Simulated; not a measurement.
# Twisted Zr2CO2 MXene bilayer, 38.21° (70 atoms) in motion, part 2 of 2

How do the atoms of twisted Zr2CO2 MXene bilayer, 38.21° (70 atoms) move, and what local order do they keep?

Kohn-Sham DFT, RPBE+D4, PAW (set soft_2), plane waves.

The cell: 14 C, 28 Zr and 28 O. Only the Γ point is sampled, in a cell whose shortest periodic width is 8 Å.

So far. Step 3 (Dynamics started at 600 K): Over the second half of 220 fs the temperature averages 326 K with swings of 37 K r.m.s. The conserved energy stays within 0.095 meV/atom, peak to peak. From first frame to last Zr has the largest mean square displacement, 0.050 Å² at the end; the farthest move is 0.36 Å. The mean temperature of 326 K lies well off the 600 K of the input: without a thermostat, part of the starting kinetic energy flows into potential energy (about half from a start near a minimum).

**5. Single point at the last frame**

The last frame is solved once more, with the analyses that the dynamics left out.

Input file input.yaml:

```yaml
crystal:
  lattice:
    - [8.7574, 0.0, 0.0]
    - [-4.3787, 7.58413, 0.0]
    - [0.0, 0.0, 26.08]
  atoms:
    - { symbol: C, position: [0.99685, 0.98686, 0.35262] }
    - { symbol: Zr, position: [0.19421, 0.22332, 0.40841] }
    - { symbol: Zr, position: [0.25032, 0.02602, 0.29815] }
    - { symbol: O, position: [0.23391, 0.03932, 0.44346] }
    [... 60 atom lines left out ...]
    - { symbol: O, position: [0.63433, 0.27643, 0.55556] }
    - { symbol: C, position: [0.02003, 0.18719, 0.64262] }
    - { symbol: Zr, position: [0.77233, 0.99661, 0.70122] }
    - { symbol: Zr, position: [0.8247, 0.23194, 0.59106] }
    - { symbol: O, position: [0.8332, 0.24684, 0.7375] }
    - { symbol: O, position: [0.77791, 0.99285, 0.55708] }
kpoints:
  mp_grid: { grid: [1, 1, 1] }
hamiltonian:
  xc: rpbe
  dispersion: d4
scf:
  occupations: { method: gaussian, width: 0.025 }
output:
  forces: true
  populations: true
  dos:
    method: { smearing: { sigma: 0.1 } }
    de: 0.1
    projected:
      site_lists:
        C: [C]
        O: [O]
        Zr: [Zr]
        layer_1: [0, 1, 2, 3, 4, 5, 6, 7, 8, 9, 10, 11, 12, 13, 14, 15, 16, 17, 18, 19, 20, 21, 22, 23, 24, 25, 26, 27, 28, 29, 30, 31, 32, 33, 34]
        layer_2: [35, 36, 37, 38, 39, 40, 41, 42, 43, 44, 45, 46, 47, 48, 49, 50, 51, 52, 53, 54, 55, 56, 57, 58, 59, 60, 61, 62, 63, 64, 65, 66, 67, 68, 69]
  eigenvalues: true
  write_density: true
  write_potential: true
  volumetric_format: npy
```

Command:

```bash
> dft run input.yaml --threads 4 --pin off --max-ram 8192MiB --backend cpu --events-out ev --progress --plain --runs-dir out
```

Wall time 24 s (4 threads of Arm Neoverse V2, shared host); peak memory 2 GiB; 93 s of CPU time.

Read from the output:

```yaml
free_energy: -136915.0683 eV
free_energy_per_atom: -1955.9295 eV/atom
scf_cycles: 11
r_m_s_force_component: 0.5817 eV/Å
longest_force: 2.195 eV/Å
fermi_energy: 4.787 eV
spacing_of_highest_filled_and_lowest_empty_level: 1.28 eV
potential_in_mid_vacuum_over_the_fermi_level: 4.568 eV
potential_4p5_a_over_the_upper_face: 4.549 eV
potential_4p5_a_under_the_lower_face: 4.588 eV
spilling_of_the_projection: 0.004077
```

Length of the force by element:

```
element  coordination  atoms  mean length of the force (eV/Å)  spread  least  most
      C           all     14                            0.829   0.306  0.278  1.37
      O           all     28                            0.777   0.306  0.288  1.30
     Zr           all     28                             1.10   0.494  0.408  2.19
```

Löwdin charges by element (they lack the spilled electrons, 0.033 e an atom on average):

```
element  coordination  atoms  mean charge (e)  spread   least    most
      C           all     14           -0.900  0.0093  -0.913  -0.884
      O           all     28           -0.642  0.0161  -0.667  -0.602
     Zr           all     28             1.17  0.0277    1.11    1.23
```

By region:

```
 region  atoms  mean length of the force (eV/Å)
layer 1     35                            0.986
layer 2     35                            0.846
```

Density of states as counts of states in windows of 1 eV (from the Fermi level), total and the larger projections:

```
from (eV)  to (eV)  total  layer 2  layer 1  Zr d   O p   C p  C s
      -14      -11    0.0      0.0      0.0   0.0   0.0   0.0  0.0
      -11      -10   14.2      8.0      6.2   2.5   0.2   0.1  8.6
      -10       -9   13.8      6.0      7.7   3.3   0.2   0.1  8.3
       -9       -7    0.0      0.0      0.0   0.0   0.0   0.0  0.0
       -7       -6    2.5      1.6      0.9   0.7   1.4   0.2  0.0
       -6       -5   86.0     43.8     42.0  21.8  55.6   3.9  0.5
       -5       -4   79.4     38.2     40.6  13.2  56.9   4.7  1.1
       -4       -3   19.8     10.4      9.2   5.8   6.0   7.1  0.0
       -3       -2   50.0     25.1     24.2  13.3  10.8  23.5  0.1
       -2       -1    6.3      2.0      4.1   0.9   1.7   3.0  0.0
       -1        0    8.0      3.9      3.9   1.3   1.7   4.8  0.0
        0        1   19.6     10.4      8.7  14.4   3.1   1.6  0.0
        1        2   16.7      7.2      8.9  13.4   2.0   0.6  0.0
        2        3   62.5     32.1     29.4  50.6   4.9   4.4  0.1
```

Between -26 and -14 eV lie 56 more states.

The stored curve holds about 336 of the 560 electrons; the rest, give or take the few that broadening carries across the Fermi level, lie in deeper levels below its range.

The levels nearest the highest filled one (over half full), pooled over k-points and spins:

```
level less the highest filled one (eV)  occupation
                                 -1.25           2
                                 -1.04           2
                                -0.113           2
                               -0.0669           2
                               -0.0629           2
                                     0           2
                                  1.28           0
                                  1.36           0
                                  1.39           0
                                  1.39           0
                                  1.43           0
                                  1.45           0
```

Planar average of the electrostatic potential energy along the normal, with the Fermi level as zero, after a running mean with a triangular window 4 Å wide at its base:

```
height (Å)  potential energy (eV)
       0.0                   4.57
       0.7                   4.58
       1.4                   4.58
       2.2                   4.59
       2.9                   4.59
       3.8                   4.58
       4.5                   4.40
       5.2                   3.13
       5.9                  -0.22
       6.7                  -5.26
       7.4                  -9.39
       8.1                 -10.56
       8.8                  -9.72
       9.6                  -9.69
      10.4                 -10.67
      11.2                  -9.37
      11.9                  -5.23
      12.6                  -1.12
      13.3                  -0.68
      14.1                  -4.32
      14.8                  -8.74
      15.5                 -10.72
      16.4                  -9.88
      17.1                  -9.75
      17.8                 -10.55
      18.5                 -10.00
      19.3                  -6.29
      20.0                  -1.19
      20.7                   2.60
      21.4                   4.21
      22.2                   4.51
      23.0                   4.54
      23.8                   4.55
      24.5                   4.56
      25.2                   4.56
      25.9                   4.57
```

Electrostatic potential energy in the ca plane at fractional y = 0.450, with atoms of Zr and O and C within 0.2 Å of it. With pseudopotentials it is smooth inside the atoms' cores, unlike the true potential.

Values in eV, 13 rows by 16 columns, each cell a mean:
```
  9   9   9 -10  -5   3   2 -31 -13   6   8   6   5  -3  -3  -3
  9   9   9   4   1   4   3 -11  -4   7   8   6   5 -33 -12   5
  9   9   9   5  -5   0   3   3   5   8   8   4   0 -10  -1   3
  9   9   9   5  -6   0   4  -3   3   8   8  -5 -31  -2   4   1
  9   9   9  -6  -4   4  -2 -37  -9   7   7 -11 -46  -6   5   1
  9   9   9  -7  -4   5  -4 -43 -12   7   8   0 -14   2   6   4
  9   9   9   3 -20  -7   3  -9  -1   8   9   5   4   5   2  -3
  9   9   8  -4 -47 -26   5   2 -32   5   8   2  -1   5  -1  -8
  9   9   8  -1 -38 -18   6   3 -26   5   7 -11 -27   2   3  -5
  9   9   9   6  -3   0   0   4   5   8   6 -14 -31   2   5  -4
  9   9   9   7   5 -10 -29   4   6   8   8  -1  -4   4  -6 -13
  9   9   9   7   1  -3  -9   3   5   8   2 -30   4   5 -30 -43
  9   9   9   3  -3   0   3 -12  -3   7   4 -24   5   5 -24 -37
```
Columns run along c (16.0 Å, from fractional 0.12 to 0.74 of the cell; values clipped at the 3rd and 97th percentile), rows up along a (8.8 Å). Atoms in or near the plane, at fractional coordinates: Zr at (0.30, 0.40), O at (0.44, 0.38), Zr at (0.70, 0.07), O at (0.55, 0.06), C at (0.64, 0.88).

Valence density in the ca plane at fractional y = 0.450, with atoms of Zr and O and C within 0.2 Å of it. It is the smooth field of the valence electrons, not physical close to the nuclei.

Ten steps, logarithmic in the rise over the least value, from '0' (0.0 e/Å³) to '9' (6.5 e/Å³), each cell a mean:
```
32222367764210013443233444454321000000000000
32233367763100001222234666432211000000000000
33333345542100000111245676532111000000000000
33444433322100000111245676532111000000000000
44454432232210000112335665432211000000000000
44444332333310001124444444332332100000000000
43333333444310001246775333223454310000000000
32223356654310001257886422223566420000000000
32223578763210001257886422223566420000000000
32223588863100001236775433223455310000000000
32223578753100011233444443322333210000000000
43223356543210012333233444333221100000000000
75322233455421123443223333344321000000000000
87422224688731123444322333345432100000000000
88522224799841113445432222344444310000000000
87422224699741012356753222234576420000000000
65333223566521001367874322224688531000000000
34454432333210001357764332224687531000000000
34566532221100011345653333234565420000000000
35676542211000023444332233466543210000000000
34666542211100136775322224788752100000000000
34555432222100147997422225888862000000000000
33443334433210147997422224788852000000000000
33222346653210136775322334678641000000000000
```
Columns run along c (16.0 Å, from fractional 0.31 to 0.92 of the cell), rows up along a (8.8 Å). Atoms in or near the plane, at fractional coordinates: O at (0.44, 0.38), Zr at (0.70, 0.07), O at (0.55, 0.06), C at (0.64, 0.88).

Mean Löwdin charges: C -0.90, O -0.64, Zr +1.17 e (they miss 0.41 % of the electrons, so they add up to more than the cell's charge). The largest share in the top eV of filled states is C p (61 % of the projected weight), and in the lowest eV of empty states Zr d (79 % of the projected weight). The potential stands 5.19 eV above the highest filled level over the upper face and 5.23 eV under the lower one, a reading of the ionisation potential at this level on the run's k-points, but a rough one: there is no dipole correction, and the values are taken inside the vacuum, not at the faces.

Local excerpt of 8 atoms (numbers count through the whole input) about Zr33, whose charge lies farthest from its element's mean; x, y, z are measured from there.

```
atom      x      y      z  distance (Å)  bonds  Löwdin charge (e)     Fx     Fy  Fz (eV/Å)
Zr33   0.00   0.00   0.00          0.00      6               1.11   0.24   1.13      -0.01
 O30  -0.66  -1.61  -1.06          2.04      3              -0.60   0.46  -0.96      -0.33
 O35  -1.21   1.45  -1.06          2.16      3              -0.65  -0.63   0.30       0.10
 O10   1.85   0.37  -1.06          2.17      3              -0.64  -0.14   0.40       0.24
  C6   1.23  -1.37   1.27          2.24      6              -0.90  -0.70  -0.22       0.12
 C31  -1.98  -0.30   1.30          2.39      6              -0.91   0.44   0.48       0.12
 C11   0.56   1.93   1.36          2.42      6              -0.89  -0.32  -0.99      -0.89
Zr18  -2.41  -2.08  -0.19          3.19      6               1.19  -1.43  -0.72       1.50
```

The column of bonds counts only the pairs O-Zr within 2.82 Å, Zr-C within 2.81 Å; other neighbours, such as metal atoms beside each other in a compound, aren't counted, and periodic images can show an atom twice.

**6. Summary of results**

```json
{"mean temperature, second half": "326.1 K", "temperature swing, second half": "36.94 K", "slope of the conserved energy against time, by least squares": "0.0181 meV/atom/ps", "free energy per atom": "-1955.9295 eV/atom", "r.m.s. force component": "0.5817 eV/Å", "gap (highest filled to lowest empty level)": "1.28 eV", "potential in mid-vacuum, over the Fermi level": "4.568 eV", "wall time of the 3 DFT runs": "28 min"}
```

In words: Over the second half of 220 fs the temperature averages 326 K with swings of 37 K r.m.s. The conserved energy stays within 0.095 meV/atom, peak to peak. The mean temperature of 326 K lies well off the 600 K of the input: without a thermostat, part of the starting kinetic energy flows into potential energy (about half from a start near a minimum). The run spans 0.22 ps, too short for its means to be equilibrium values. Counting bonds as in the table, all C atoms have 6, all O atoms have 3 and all Zr atoms have 6 bonded neighbours. The highest filled and lowest empty levels differ by 1.28 eV at Γ alone; the mesh holds the band edges only if they fold onto it, so the gap at this level can be narrower or closed, while semilocal functionals tend to narrow gaps against experiment. The potential stands 5.19 eV above the highest filled level over the upper face and 5.23 eV under the lower one, a reading of the ionisation potential at this level on the run's k-points, but a rough one: there is no dipole correction, and the values are taken inside the vacuum, not at the faces.

[Logs are printed without paths, hosts, clocks, repeated set-up lines and the standing remarks that a program may print on its own settings, such as how far it seeks lower states.]

[Hosts, paths, dates, database ids (printed as entryN), source tags and the programs' standing remarks are cut or masked in the printed files.]
